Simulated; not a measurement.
# C2H4 on Mg(0001), hcp start, 2x2 cell: work function, bands and core levels, part 3 of 3

What would XPS and UPS show for C2H4 on Mg(0001), hcp start, 2x2 cell?

DFT, PBE, plane-wave PAW, default files, scalar-relativistic.

So far, work function, upper face (eV): step 2 (the clean face) 3.76; step 3 (relaxing the atoms) 3.43; step 4 (layer-resolved bands, DOS and potential) 3.43.

## Step 7: Z+1 stand-in on atom 15

System of this step: Mg15AlH4C2. The cell holds 22 atoms: 4 H, 2 C, 15 Mg and 1 Al. Its edges and angles: a = 6.380 Å, b = 6.380 Å, c = 24.485 Å, α = 90.0°, β = 90.0°, γ = 60.0°. It derives from Mg. Regions: ad, 6 atoms (4 H and 2 C); L1, 4 atoms (4 Mg); L2, 4 atoms (4 Mg); L3, 4 atoms (1 Al and 3 Mg); rest, 4 atoms (4 Mg). Vacuum lies along c.

The same swap on atom 15.

input.yaml reads:

```yaml
crystal:
  lattice:
    - [6.38, 0.0, 0.0]
    - [3.19, 5.5252420761, 0.0]
    - [0.0, 0.0, 24.485]
  atoms:
    - { symbol: H, position: [0.094798783, 0.4429517228, 0.7188935624] }
    - { symbol: H, position: [0.2473125264, 0.1259692029, 0.72125192] }
    - { symbol: H, position: [0.463620736, 0.4429455673, 0.7188496572] }
    - { symbol: H, position: [0.6279186796, 0.1259650901, 0.7212468553] }
    - { symbol: C, position: [0.2411215258, 0.2792833642, 0.6992442927] }
    - { symbol: C, position: [0.4808184341, 0.2792672521, 0.6992339988] }
    - { symbol: Mg, position: [0.0039097717, -0.0077928886, 0.619872096] }
    - { symbol: Mg, position: [0.4867908996, 0.0267393986, 0.6283771516] }
    - { symbol: Mg, position: [-0.0060589831, 0.4976470754, 0.6254500374] }
    - { symbol: Mg, position: [0.5088955545, 0.4977383279, 0.6254115881] }
    - { symbol: Mg, position: [0.8343220442, 0.3315663773, 0.5185210451] }
    - { symbol: Mg, position: [0.3319854096, 0.3362171425, 0.518822455] }
    - { symbol: Mg, position: [0.8296802672, 0.8340822105, 0.5175171061] }
    - { symbol: Mg, position: [0.3363145255, 0.8341063354, 0.5175098636] }
    - { symbol: Al, position: [0.0, 0.0, 0.412293241] }
    - { symbol: Mg, position: [0.5, 0.0, 0.412293241] }
    - { symbol: Mg, position: [0.0, 0.5, 0.412293241] }
    - { symbol: Mg, position: [0.5, 0.5, 0.412293241] }
    - { symbol: Mg, position: [0.833333333, 0.333333333, 0.306309986] }
    - { symbol: Mg, position: [0.333333333, 0.333333333, 0.306309986] }
    - { symbol: Mg, position: [0.833333333, 0.833333333, 0.306309986] }
    - { symbol: Mg, position: [0.333333333, 0.833333333, 0.306309986] }
kpoints:
  mp_grid: { grid: [6, 6, 1] }
scf:
  occupations: { method: fermi_dirac, width: 0.05 }
  n_extra_bands: 19
hamiltonian:
  xc: pbe
  pseudopotentials: { kind: paw }
output:
  forces: true
  write_potential: true
  volumetric_format: []
efield:
  axis: 3
  dipole_correction: true
```

The run is started by

```bash
$ dft run input.yaml --threads 8 --pin off --max-ram 20480MiB --backend cpu --events-out ev --progress --plain --runs-dir out
```

Elapsed: 19 s, on 8 threads of Intel Xeon at 2.60GHz (Ice Lake), shared host; peak memory 3.9 GiB; 2.5 min of CPU time.

This step gave:

* free energy: -29956.8621 eV
* energy at zero smearing: -29956.8296 eV
* smearing term TS: 0.06507 eV
* Fermi energy: 0.6943 eV

## Step 8: Shifts from the Z+1 runs

An atom with a screened core hole acts like the next element, so the difference of two such total energies is the shift between the two sites; positive is more bound. Shifts count from the last listed atom of each element.

| atom | region | replaced by | shell meant | free energy (eV) | shift (eV) |
| --- | --- | --- | --- | --- | --- |
| Mg7 | layer 1 | Al | 2p | -29956.685 | +0.18 |
| Mg10 | layer 1 | Al | 2p | -29956.759 | +0.10 |
| Mg15 | layer 3 | Al | 2p | -29956.862 | +0.00 |

The stand-in's nearest image is 6.4 Å away. The method gives no absolute levels and the same shift for every shell of an atom.

## Step 9: Another try

In this try the input is made faulty on purpose, to show what that does.

This step: DFT, PBE, plane-wave PAW, default files, scalar-relativistic; changed: crystal.atoms[0].symbol = "Xx", scf.max_iter = 80.

System of this step: Mg8H2C. The cell holds 22 atoms: 4 H, 2 C and 16 Mg. Its edges and angles: a = 6.380 Å, b = 6.380 Å, c = 24.485 Å, α = 90.0°, β = 90.0°, γ = 60.0°. It derives from Mg. How the cell was made: adsorbate; added: C2H4; site: hcp; coverage 0.25 monolayer; cell: 2x2; on one face. Regions: ad, 6 atoms (4 H and 2 C); L1, 4 atoms (4 Mg); L2, 4 atoms (4 Mg); L3, 4 atoms (4 Mg); rest, 4 atoms (4 Mg). Vacuum lies along c.

Changes to input.yaml since step 7:

```diff
@@ -6,3 +6,3 @@
   atoms:
-    - { symbol: H, position: [0.094798783, 0.4429517228, 0.7188935624] }
+    - { symbol: Xx, position: [0.094798783, 0.4429517228, 0.7188935624] }
     - { symbol: H, position: [0.2473125264, 0.1259692029, 0.72125192] }
@@ -20,3 +20,3 @@
     - { symbol: Mg, position: [0.3363145255, 0.8341063354, 0.5175098636] }
-    - { symbol: Al, position: [0.0, 0.0, 0.412293241] }
+    - { symbol: Mg, position: [0.0, 0.0, 0.412293241] }
     - { symbol: Mg, position: [0.5, 0.0, 0.412293241] }
@@ -32,3 +32,4 @@
   occupations: { method: fermi_dirac, width: 0.05 }
-  n_extra_bands: 19
+  n_extra_bands: 25
+  max_iter: 80
 hamiltonian:
@@ -40,2 +41,13 @@
   volumetric_format: []
+  dos:
+    projected:
+      site_lists:
+        adsorbate: [0, 1, 2, 3, 4, 5]
+        layer_1: [6, 7, 8, 9]
+        layer_2: [10, 11, 12, 13]
+        layer_3: [14, 15, 16, 17]
+        other_layers: [18, 19, 20, 21]
+    de: 0.05
+    e_range: [-30, 12]
+    method: { smearing: { sigma: 0.15, scheme: gaussian } }
 efield:
```

Run time: 0.02 s. Hardware: 8 threads; peak memory 0.026 GiB.

The program refused the input before any cycle.

The program's message: “Error: YAML parse error: error: line 7 column 17: `Xx` is not an element symbol (H … Og, case-exact)”

The change that led to it: crystal.atoms[0].symbol = "Xx".

## Step 10: Outcome

```yaml
work_function: 3.43 eV (other face 3.72 eV)
change_from_the_clean_face: -0.33 eV
mg_core_shifts_among_the_listed_atoms_from_the_last_listed_one: +0.00 to +0.18 eV
```

In words: The Fermi level of C2H4 on Mg(0001), hcp start, 2x2 cell lies 3.43 eV (other face 3.72 eV) below the vacuum, a change of -0.33 eV from the clean face. Only the strongest levels a point were stored, too few to count surface states. After relaxation C6 stands 1.82 Å above the top layer, bonded to 2 Mg atoms at 2.34 Å. The bare lower face differs from the lower face of the clean 1×1 slab by 0.04 eV, a measure of the error from mesh and slab. Core shifts by the Z+1 route: Mg +0.00 to +0.18 eV. Among the sites run, the most bound Mg 2p level is that of Mg7 (layer 1), bonded to 9 Mg; the least bound, 0.18 eV shallower, that of Mg15 (layer 3), bonded to 12 Mg. At 21.2 eV the valence spectrum has its highest listed peaks within 10.8 eV at 1.1 eV (C 2p), 5.1 eV (C 2p), 6.5 eV (C 2p) and 7.6 eV (C 2p). At 1486.7 eV the valence spectrum has its highest listed peaks within 13 eV at 1.9 eV (Mg 3s), 3.0 eV (Mg 3s) and 11.0 eV (C 2s). The shell named is the one with most of the intensity, cross sections included, not always the one with most states there. The slab's own atoms span 7.9 Å, so bulk bands appear as a few quantum-well levels, and states of the two faces can mix. The program warns of density or levels in the vacuum in some of these runs, so vacuum levels and energy differences can be a little off.

[Logs are printed without paths, hosts, clocks, repeated set-up lines and the standing remarks that a program may print on its own settings, such as how far it seeks lower states.]

[Hosts, paths, dates, database ids (printed as entryN), source tags and the programs' standing remarks are cut or masked in the printed files.]

[Maps of the electrostatic potential energy from the program leave out the sawtooth potential of an applied field or a dipole correction, so their vacuum need not be flat; work functions include it.]
